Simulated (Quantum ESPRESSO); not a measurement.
# 1T-HfSSe, 1 layer: a series in biaxial strain, part 4 of 7

Wanted: a table for 1T-HfSSe, 1 layer against biaxial strain, and what can be fitted to it.

Quantum ESPRESSO 7.5; plane-wave DFT, PBE, GBRV ultrasoft pseudopotentials.

So far. Step 2 (Relaxing cell and ions of the reference):  The last row is no step: it is a fresh SCF in the final cell with a new plane-wave basis, +0 meV from the row before. Step 3 (Relaxing the ions, -4 %): The relaxation lowers the energy by 18 meV an atom.

## Step 6: Bands along a path, -4 %

Bands along a path place the edges.

File m0.bands.in:

```
&control
  prefix = 'm0.bands'
  outdir = './out'
  pseudo_dir = './pseudo'
  calculation = 'bands'
  tefield = .true.
  dipfield = .true.
/
&system
  ibrav = 0
  nat = 3
  ntyp = 3
  ecutwfc = 40
  ecutrho = 200
  occupations = 'smearing'
  smearing = 'fd'
  degauss = 0.002
  edir = 3
  emaxpos = 0.97
  eopreg = 0.04
  eamp = 0.0
  nbnd = 18
/
&electrons
  conv_thr = 1e-07
  mixing_beta = 0.4
  electron_maxstep = 120
  mixing_mode = 'plain'
/
ATOMIC_SPECIES
  Se  78.9710  se_pbe_v1.uspp.F.UPF
  Hf  178.4900  hf_pbe_v1.uspp.F.UPF
  S   32.0600  s_pbe_v1.4.uspp.F.UPF
CELL_PARAMETERS angstrom
  3.56508485568000 0.00000000000000 0.00000000000000
  -1.78254242784000 3.08745405120000 0.00000000000000
  0.00000000000000 0.00000000000000 18.36212157500000
ATOMIC_POSITIONS crystal
  Se  0.666666666700 0.333333333300 0.414588349200
  Hf  0.000000000000 0.000000000000 0.506312069800
  S   0.333333333300 0.666666666700 0.585708400700
K_POINTS crystal_b
4
  0.0000000000 0.0000000000 0.0000000000 12
  0.5000000000 0.0000000000 0.0000000000 12
  0.3333333333 0.3333333333 0.0000000000 12
  0.0000000000 0.0000000000 0.0000000000 1
```

Started as:

```console
> cp -r out/m0.scf.save out/m0.bands.save
> cp out/m0.scf.xml out/m0.bands.xml
> OMP_NUM_THREADS=1 mpirun -n 4 pw.x -nk 4 -in m0.bands.in > m0.bands.out
```

What it wrote:

```text
[banner, memory and clock lines left out]
Program PWSCF v.7.5 starts

          URL

     Presently no symmetry can be used with electric field

     Atomic positions and unit cell read from directory:
     ./out/m0.bands.save/

     G-vector sticks info

     bravais-lattice index     =            0
     lattice parameter (alat)  =       6.7370  a.u.
     unit-cell volume          =    1363.9229 (a.u.)^3
     number of atoms/cell      =            3
     number of atomic types    =            3
     number of electrons       =        24.00
     number of Kohn-Sham states=           18
     kinetic-energy cutoff     =      40.0000  Ry
     charge density cutoff     =     200.0000  Ry
     Exchange-correlation=  SLA  PW   PBX  PBC
                           (   1   4   3   4   0   0   0)

     celldm(1)=   6.737034  celldm(2)=   0.000000  celldm(3)=   0.000000
     celldm(4)=   0.000000  celldm(5)=   0.000000  celldm(6)=   0.000000

     crystal axes: (cart. coord. in units of alat)
               a(1) = (   1.000000   0.000000   0.000000 )
               a(2) = (  -0.500000   0.866025   0.000000 )
               a(3) = (   0.000000   0.000000   5.150543 )

     reciprocal axes: (cart. coord. in units 2 pi/alat)
               b(1) = (  1.000000  0.577350 -0.000000 )
               b(2) = (  0.000000  1.154701  0.000000 )
               b(3) = (  0.000000 -0.000000  0.194154 )

     PseudoPot. # 1 for Se read from file:
     ./pseudo/se_pbe_v1.uspp.F.UPF
     Pseudo is Ultrasoft + core correction, Zval =  6.0
     Generated by new atomic code, or converted to UPF format
     Using radial grid of  877 points,  6 beta functions with:
                l(1) =   0
                l(2) =   0
                l(3) =   1
                l(4) =   1
                l(5) =   2
                l(6) =   2
     Q(r) pseudized with  8 coefficients,  rinner =    1.300   1.300   1.300
                                                       1.300   1.300

     PseudoPot. # 2 for Hf read from file:
     ./pseudo/hf_pbe_v1.uspp.F.UPF
     Pseudo is Ultrasoft + core correction, Zval = 12.0
     Generated by new atomic code, or converted to UPF format
     Using radial grid of  921 points,  8 beta functions with:
                l(1) =   0
                l(2) =   0
                l(3) =   0
                l(4) =   1
                l(5) =   1
                l(6) =   2
                l(7) =   2
                l(8) =   3
     Q(r) pseudized with  6 coefficients,  rinner =    1.200   1.200   1.200
                                                       1.200   1.200   1.200
                                                       1.200

     PseudoPot. # 3 for S  read from file:
     ./pseudo/s_pbe_v1.4.uspp.F.UPF
     Pseudo is Ultrasoft + core correction, Zval =  6.0
     Generated by new atomic code, or converted to UPF format
     Using radial grid of  907 points,  6 beta functions with:
                l(1) =   0
                l(2) =   0
                l(3) =   1
                l(4) =   1
                l(5) =   2
                l(6) =   2
     Q(r) pseudized with  8 coefficients,  rinner =    1.300   1.300   1.300
                                                       1.300   1.300

     atomic species   valence    mass     pseudopotential
     Se                6.00    78.97100     Se( 1.00)
     Hf               12.00   178.49000     Hf( 1.00)
     S                 6.00    32.06000     S ( 1.00)

     No symmetry found

   Cartesian axes

     site n.     atom                  positions (alat units)
         1        Se     tau(   1) = (   0.5000000   0.2886751   2.1353550  )
         2        Hf     tau(   2) = (   0.0000000   0.0000000   2.6077819  )
         3        S      tau(   3) = (  -0.0000000   0.5773503   3.0167161  )

     number of k points=    37  Fermi-Dirac smearing, width (Ry)=  0.0020
                       cart. coord. in units 2pi/alat
        k(    1) = (   0.0000000   0.0000000   0.0000000), wk =   0.0540541
        k(    2) = (   0.0416667   0.0240563   0.0000000), wk =   0.0540541
        k(    3) = (   0.0833333   0.0481125   0.0000000), wk =   0.0540541
        k(    4) = (   0.1250000   0.0721688   0.0000000), wk =   0.0540541
        k(    5) = (   0.1666667   0.0962250   0.0000000), wk =   0.0540541
        k(    6) = (   0.2083333   0.1202813   0.0000000), wk =   0.0540541
        k(    7) = (   0.2500000   0.1443376   0.0000000), wk =   0.0540541
        k(    8) = (   0.2916667   0.1683938   0.0000000), wk =   0.0540541
        k(    9) = (   0.3333333   0.1924501   0.0000000), wk =   0.0540541
        k(   10) = (   0.3750000   0.2165064   0.0000000), wk =   0.0540541
        k(   11) = (   0.4166667   0.2405626   0.0000000), wk =   0.0540541
        k(   12) = (   0.4583333   0.2646189   0.0000000), wk =   0.0540541
        k(   13) = (   0.5000000   0.2886751   0.0000000), wk =   0.0540541
        k(   14) = (   0.4861111   0.3127314   0.0000000), wk =   0.0540541
        k(   15) = (   0.4722222   0.3367877   0.0000000), wk =   0.0540541
        k(   16) = (   0.4583333   0.3608439   0.0000000), wk =   0.0540541
        k(   17) = (   0.4444444   0.3849002   0.0000000), wk =   0.0540541
        k(   18) = (   0.4305556   0.4089564   0.0000000), wk =   0.0540541
        k(   19) = (   0.4166667   0.4330127   0.0000000), wk =   0.0540541
        k(   20) = (   0.4027778   0.4570690   0.0000000), wk =   0.0540541
        k(   21) = (   0.3888889   0.4811252   0.0000000), wk =   0.0540541
        k(   22) = (   0.3750000   0.5051815   0.0000000), wk =   0.0540541
        k(   23) = (   0.3611111   0.5292377   0.0000000), wk =   0.0540541
        k(   24) = (   0.3472222   0.5532940   0.0000000), wk =   0.0540541
        k(   25) = (   0.3333333   0.5773503   0.0000000), wk =   0.0540541
        k(   26) = (   0.3055556   0.5292377   0.0000000), wk =   0.0540541
        k(   27) = (   0.2777778   0.4811252   0.0000000), wk =   0.0540541
        k(   28) = (   0.2500000   0.4330127   0.0000000), wk =   0.0540541
        k(   29) = (   0.2222222   0.3849002   0.0000000), wk =   0.0540541
        k(   30) = (   0.1944444   0.3367877   0.0000000), wk =   0.0540541
        k(   31) = (   0.1666667   0.2886751   0.0000000), wk =   0.0540541
        k(   32) = (   0.1388889   0.2405626   0.0000000), wk =   0.0540541
        k(   33) = (   0.1111111   0.1924501   0.0000000), wk =   0.0540541
        k(   34) = (   0.0833333   0.1443376   0.0000000), wk =   0.0540541
        k(   35) = (   0.0555556   0.0962250   0.0000000), wk =   0.0540541
        k(   36) = (   0.0277778   0.0481125   0.0000000), wk =   0.0540541
[...]
3.6801   4.0674

          k = 0.1250 0.0722 0.0000 (  5813 PWs)   bands (ev):

   -63.2098 -31.8811 -31.8195 -31.7931 -14.2758 -13.2349  -5.5649  -4.1688
    -3.5809  -2.2611  -1.9135  -1.2526   0.6108   1.3044   1.4296   3.4441
     3.6930   4.1615

          k = 0.1667 0.0962 0.0000 (  5832 PWs)   bands (ev):

   -63.2090 -31.8764 -31.8433 -31.7985 -14.1411 -13.2175  -5.4068  -4.3964
    -3.5487  -2.6758  -2.0079  -1.4609   0.4503   1.5752   1.6217   3.3377
     3.9060   4.1735

          k = 0.2083 0.1203 0.0000 (  5832 PWs)   bands (ev):

   -63.2079 -31.8744 -31.8673 -31.8048 -13.9803 -13.1949  -5.2401  -4.5846
    -3.5257  -3.2326  -2.0201  -1.6377   0.2602   1.8079   1.8309   3.3733
     4.1642   4.2237

          k = 0.2500 0.1443 0.0000 (  5812 PWs)   bands (ev):

   -63.2068 -31.9013 -31.8636 -31.8115 -13.8045 -13.1652  -5.1496  -4.6766
    -3.7242  -3.5204  -2.1077  -1.7712   0.0658   1.9998   2.0654   3.5541
     4.3106   4.4674

          k = 0.2917 0.1684 0.0000 (  5836 PWs)   bands (ev):

   -63.2057 -31.9307 -31.8575 -31.8183 -13.6304 -13.1230  -5.2549  -4.6417
    -4.0420  -3.5358  -2.2661  -1.8597  -0.1076   2.2088   2.2826   3.8521
     4.4205   4.8129

          k = 0.3333 0.1925 0.0000 (  5846 PWs)   bands (ev):

   -63.2047 -31.9578 -31.8518 -31.8246 -13.4818 -13.0583  -5.5012  -4.6522
    -4.0735  -3.5679  -2.4608  -1.9101  -0.2461   2.4405   2.4882   4.2331
     4.5345   5.1103

          k = 0.3750 0.2165 0.0000 (  5840 PWs)   bands (ev):

   -63.2039 -31.9810 -31.8467 -31.8299 -13.3805 -12.9652  -5.7914  -4.6835
    -3.9655  -3.6074  -2.6390  -1.9340  -0.3489   2.6806   2.6925   4.6355
     4.6559   4.8897

          k = 0.4167 0.2406 0.0000 (  5840 PWs)   bands (ev):

   -63.2032 -31.9988 -31.8429 -31.8340 -13.3250 -12.8631  -6.0463  -4.6707
    -3.8977  -3.6438  -2.7465  -1.9429  -0.4202   2.8463   2.9499   4.5599
     4.7121   5.0910

          k = 0.4583 0.2646 0.0000 (  5848 PWs)   bands (ev):

   -63.2028 -32.0099 -31.8405 -31.8366 -13.2990 -12.7856  -6.2165  -4.6327
    -3.9041  -3.6690  -2.7751  -1.9451  -0.4631   2.9621   3.1718   4.3645
     4.7590   4.7956

          k = 0.5000 0.2887 0.0000 (  5838 PWs)   bands (ev):

   -63.2026 -32.0137 -31.8397 -31.8374 -13.2913 -12.7570  -6.2760  -4.6114
    -3.9216  -3.6780  -2.7742  -1.9454  -0.4776   3.0042   3.2686   4.3011
     4.6614   4.7747

          k = 0.4861 0.3127 0.0000 (  5846 PWs)   bands (ev):

   -63.2026 -32.0131 -31.8396 -31.8385 -13.2875 -12.7577  -6.2662  -4.6151
    -3.9180  -3.6830  -2.7730  -2.0111  -0.4225   2.9846   3.2541   4.3298
     4.6257   4.8102

          k = 0.4722 0.3368 0.0000 (  5848 PWs)   bands (ev):

   -63.2026 -32.0115 -31.8419 -31.8393 -13.2760 -12.7596  -6.2367  -4.6261
    -3.9084  -3.6957  -2.7717  -2.1819  -0.2814   2.9337   3.2105   4.4064
     4.5335   4.9139

          k = 0.4583 0.3608 0.0000 (  5854 PWs)   bands (ev):

   -63.2025 -32.0087 -31.8473 -31.8390 -13.2576 -12.7628  -6.1880  -4.6444
    -3.8968  -3.7090  -2.7777  -2.4093  -0.0954   2.8668   3.1378   4.4060
     4.5185   5.0796

          k = 0.4444 0.3849 0.0000 (  5852 PWs)   bands (ev):

   -63.2024 -32.0048 -31.8546 -31.8384 -13.2329 -12.7670  -6.1208  -4.6699
    -3.8921  -3.7121  -2.8147  -2.6400   0.1090   2.7959   3.0381   4.2797
     4.6386   5.2964

          k = 0.4306 0.4090 0.0000 (  5848 PWs)   bands (ev):

   -63.2023 -32.0000 -31.8635 -31.8378 -13.2033 -12.7721  -6.0360  -4.7015
    -3.9066  -3.6955  -2.9766  -2.7590   0.3196   2.7250   2.9153   4.1686
     4.7588   5.5505

          k = 0.4167 0.4330 0.0000 (  5840 PWs)   bands (ev):

   -63.2021 -31.9941 -31.8738 -31.8371 -13.1704 -12.7776  -5.9349  -4.7377
    -3.9522  -3.6592  -3.1941  -2.8126   0.5323   2.6507   2.7759   4.0899
     4.8638   5.8291

          k = 0.4028 0.4571 0.0000 (  5836 PWs)   bands (ev):

   -63.2020 -31.9874 -31.8851 -31.8363 -13.1362 -12.7831  -5.8190  -4.7764
    -4.0450  -3.6095  -3.3660  -2.8713   0.7466   2.5630   2.6305   4.0557
     4.9389   6.0997

          k = 0.3889 0.4811 0.0000 (  5839 PWs)   bands (ev):

   -63.2019 -31.9799 -31.8971 -31.8356 -13.1033 -12.7877  -5.6905  -4.8164
    -4.1926  -3.5526  -3.4641  -2.9421   0.9634   2.4388   2.5046   4.0719
     4.9702   6.1171

          k = 0.3750 0.5052 0.0000 (  5847 PWs)   bands (ev):

   -63.2017 -31.9717 -31.9093 -31.8350 -13.0745 -12.7908  -5.5522  -4.8589
    -4.3707  -3.5086  -3.4851  -3.0227   1.1831   2.2878   2.3951   4.1376
     4.9463   6.0749

          k = 0.3611 0.5292 0.0000 (  5837 PWs)   bands (ev):

   -63.2016 -31.9630 -31.9212 -31.8345 -13.0525 -12.7917  -5.4082  -4.9119
    -4.5378  -3.5092  -3.4271  -3.1076   1.4032   2.1395   2.2843   4.2465
     4.8634   6.0359

          k = 0.3472 0.5533 0.0000 (  5829 PWs)   bands (ev):

   -63.2016 -31.9538 -31.9324 -31.8341 -13.0391 -12.7907  -5.2667  -4.9919
    -4.6508  -3.5001  -3.3690  -3.1871   1.6087   2.0150   2.1758   4.3889
     4.7307   6.0139

          k = 0.3333 0.5774 0.0000 (  5817 PWs)   bands (ev):

   -63.2016 -31.9469 -31.9400 -31.8339 -13.0348 -12.7897  -5.1721  -5.0682
    -4.6872  -3.4940  -3.3358  -3.2301   1.7127   1.9732   2.1035   4.5279
     4.5929   6.0079

          k = 0.3056 0.5292 0.0000 (  5823 PWs)   bands (ev):

   -63.2017 -31.9606 -31.9228 -31.8345 -13.0491 -12.8004  -5.3565  -4.9344
    -4.5644  -3.5273  -3.4003  -3.1155   1.5508   1.8277   2.4471   4.1993
     4.9283   6.0211

          k = 0.2778 0.4811 0.0000 (  5811 PWs)   bands (ev):

   -63.2020 -31.9698 -31.9023 -31.8364 -13.0855 -12.8464  -5.4781  -4.8660
    -4.3175  -3.5495  -3.4888  -2.9292   1.3534   1.6637   2.8615   3.9070
     5.2279   6.0533

          k = 0.2500 0.4330 0.0000 (  5817 PWs)   bands (ev):

   -63.2026 -31.9701 -31.8822 -31.8396 -13.1442 -12.9313  -5.4668  -4.8261
    -4.1065  -3.6518  -3.4182  -2.7109   1.1654   1.5360   3.0961   3.7565
     5.2744   6.0826

          k = 0.2222 0.3849 0.0000 (  5799 PWs)   bands (ev):

   -63.2035 -31.9610 -31.8634 -31.8439 -13.2470 -13.0263  -5.3374  -4.7876
    -4.0188  -3.7542  -3.1892  -2.4762   0.9955   1.4211   3.1334   3.6456
     5.0240   5.7210

          k = 0.1944 0.3368 0.0000 (  5803 PWs)   bands (ev):

   -63.2046 -31.9432 -31.8531 -31.8428 -13.4144 -13.0951  -5.1481  -4.7352
    -4.1259  -3.6337  -2.9177  -2.2460   0.8683   1.3084   3.0237   3.5328
     4.6172   5.2347

          k = 0.1667 0.2887 0.0000 (  5831 PWs)   bands (ev):

   -63.2058 -31.9184 -31.8585 -31.8287 -13.6222 -13.1415  -4.9986  -4.7501
    -4.0686  -3.4538  -2.6320  -2.0474   0.8039   1.2128   2.7215   3.5695
     4.1806   4.7876

          k = 0.1389 0.2406 0.0000 (  5821 PWs)   bands (ev):

   -63.2071 -31.8891 -31.8654 -31.8156 -13.8390 -13.1768  -5.0708  -4.7037
    -3.7938  -3.2345  -2.3307  -1.9027   0.7987   1.1494   2.3534   3.6782
     3.8061   4.3998

          k = 0.1111 0.1925 0.0000 (  5819 PWs)   bands (ev):

   -63.2083 -31.8729 -31.8578 -31.8047 -14.0427 -13.2051  -5.2869  -4.5155
    -3.6153  -2.8355  -2.0774  -1.7642   0.8236   1.1053   1.9954   3.5275
     3.8248   4.0885

          k = 0.0833 0.1443 0.0000 (  5817 PWs)   bands (ev):

   -63.2094 -31.8790 -31.8292 -31.7962 -14.2169 -13.2276  -5.4930  -4.2726
    -3.5851  -2.3283  -1.9955  -1.4767   0.8484   1.0343   1.6618   3.4742
     3.7498   4.0234

          k = 0.0556 0.0962 0.0000 (  5823 PWs)   bands (ev):

   -63.2103 -31.8838 -31.8059 -31.7902 -14.3496 -13.2441  -5.6539  -4.0025
    -3.6065  -2.2836  -1.5602  -1.1441   0.8558   0.9183   1.3463   3.5442
     3.6245   4.0972

          k = 0.0278 0.0481 0.0000 (  5825 PWs)   bands (ev):

   -63.2109 -31.8870 -31.7907 -31.7866 -14.4326 -13.2543  -5.7552  -3.7559
    -3.6325  -2.4502  -1.0299  -0.8844   0.7961   0.8227   1.0859   3.3847
     3.8294   4.0342

          k = 0.0000 0.0000 0.0000 (  5853 PWs)   bands (ev):

   -63.2111 -31.8881 -31.7855 -31.7855 -14.4609 -13.2578  -5.7898  -3.6431
    -3.6430  -2.5409  -0.7834  -0.7834   0.7470   0.7470   1.0049   3.3212
     3.8448   4.0226

     XML data file, pseudopotentials, collected wavefunctions

                                        0.00s GPU  (     671 calls)
[key lines of the parts left out:]
Dipole field         -0.0001 Ry au,
```

Run time: 28 s. Hardware: 4 MPI ranks of Arm Neoverse V1, shared host; peak memory 0.34 GiB; 1.8 min of CPU time.

Read from the output:

- conduction bottom, on the run's zero: -0.4776 eV
- gap by band count: 0.3058 eV

Band numbers count within the set of bands kept for display. The electronic bands at the labelled points (eV, zero at the highest filled level of the SCF mesh; v1 is the highest filled band, c1 the lowest empty one):

```csv
point,v4,v3,v2,v1,c1,c2,c3,c4
Γ,-2.86,-1.76,0.00,0.00,1.53,1.53,1.79,4.10
halfway,-2.94,-2.74,-1.32,-0.99,0.85,2.78,2.85,4.34
M,-3.14,-2.89,-1.99,-1.16,0.31,3.79,4.05,5.08
halfway,-3.17,-2.88,-2.41,-2.03,1.32,3.43,3.56,4.87
K,-3.90,-2.71,-2.55,-2.45,2.50,2.76,2.89,5.31
halfway,-3.29,-2.67,-1.85,-1.26,1.59,2.00,3.50,4.35
Γ,-2.86,-1.76,0.00,0.00,1.53,1.53,1.79,4.10
```

Along this path the valence top lies at Γ and the conduction bottom at M.

[end of part 4 of 7]

[Logs are printed without paths, hosts, clocks, repeated set-up lines and the standing remarks that a program may print on its own settings, such as how far it seeks lower states.]

[Hosts, paths, dates, database ids (printed as entryN), source tags and the programs' standing remarks are cut or masked in the printed files.]

[Maps of the electrostatic potential energy from the unnamed code leave out the sawtooth potential of an applied field or a dipole correction, so their vacuum need not be flat; planar profiles and work functions include it.]
